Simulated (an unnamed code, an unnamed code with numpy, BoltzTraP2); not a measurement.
## KLuO2 (invented, CuAu-ordered zincblende type): Seebeck coefficient, 300 K against p-type doping, fitted and tested on a withheld row

System: KLuO2 (invented, CuAu-ordered zincblende type), 1 K, 1 Lu and 2 O in the cell, space group P-4m2. Cell as run: a = 3.486, b = 3.486, c = 6.002 Å, angles 90.0, 90.0, 90.0°, 4 atoms. From the study “Carriers in KLuO2 (invented, CuAu-ordered zincblende type)”.

Method: DFT LDA, scalar-relativistic, plane waves, PAW (unnamed code). Settings shared by all rows: cutoff 420 eV. Semilocal functionals usually give gaps that are too small, and light masses that are too light along with them. Spin–orbit coupling is left out, which can shift and split bands of the heavier elements. The structure was built on a prototype and is not known to exist; its stability against other structures was not tested.

Boltzmann transport in rigid bands with a constant relaxation time, without phonon drag. Mean of the diagonal.

Computed values, one withheld:

| p-type doping (cm⁻³) | Seebeck coefficient, 300 K (μV/K) |
| --- | --- |
| 1.000e17 | 974.1 |
| 1.000e18 | 775.7 |
| 3.000e18 | 681.1 |
| 1.000e19 | 577.4 |
| 3.000e19 | 483.1 |
| 1.000e20 | ? |
| 3.000e20 | 288.6 |
| 1.000e21 | 193.7 |

Q: Choose a law, fit it, and give the withheld Seebeck coefficient, 300 K (p-type doping = 1.000e20 cm⁻³).

**Law.** For a non-degenerate semiconductor the Seebeck coefficient moves by (k/e) ln 10 = 198 μV/K for each decade of carriers, a straight line in log10 n. Only rows with |S| over 200 μV/K (a picked bound, near the onset of degeneracy) and past any maximum of |S| are used. In symbols, S = c0 + c1 log10 n, with Seebeck coefficient, 300 K in μV/K.

**Fit.** Least squares on 6 rows: the means are 18.7385 for log10 n and 630 for the value; the sums about the means are Sxx = 7.27229 and Sxy = -1434.94. So c1 = Sxy/Sxx = -197.317 and c0 = 630 − c1 × 18.7385 = 4327.42.

| p-type doping (cm⁻³) | log10 n | computed | fit | computed − fit |
| --- | --- | --- | --- | --- |
| 1.000e17 | 17 | 974.1 | 973.03 | 1.07 |
| 1.000e18 | 18 | 775.7 | 775.71 | -0.01 |
| 3.000e18 | 18.477 | 681.1 | 681.59 | -0.49 |
| 1.000e19 | 19 | 577.4 | 578.40 | -1.00 |
| 3.000e19 | 19.477 | 483.1 | 484.28 | -1.18 |
| 3.000e20 | 20.477 | 288.6 | 286.96 | 1.64 |

The slope is -197 μV/K a decade, 99 % of the non-degenerate 198.

**Prediction.** At p-type doping = 1.000e20 cm⁻³, log10 n = 20, so the law predicts 381.08 μV/K. The computed value is 380.4 μV/K, 0.68 below the prediction (0.2 % of it). The row lies between fitted rows, so this is an interpolation. The miss is smaller than the rms residual of the fit, 1.04.

Measured cost of this study's runs, whether or not they are used above (unnamed code, LDA, KLuO2, 4 atoms, cutoff 420 eV), all on 2 threads of AMD EPYC 9R45 (Zen 5), shared host:

| run | k-mesh | dense mesh | runs | wall time |
| --- | --- | --- | --- | --- |
| SCF | 4×4×4 | – | 1 | 2.4 s |
| cell relaxation | 6×6×4 | – | 1 | 45 s |
| cell relaxation | 8×8×4 | – | 2 | 17 to 19 s each |
| SCF | 8×8×4 | – | 1 | 11 s |
| SCF, dense-mesh levels and bands, from a saved state | 8×8×4 | 16×16×10 | 1 | 20 s |
| SCF and states at listed k-points, from a saved state | 8×8×4 | – | 1 | 12 s |

[Hosts, paths, dates, database ids (printed as entryN), source tags and the programs' standing remarks are cut or masked in the printed files.]
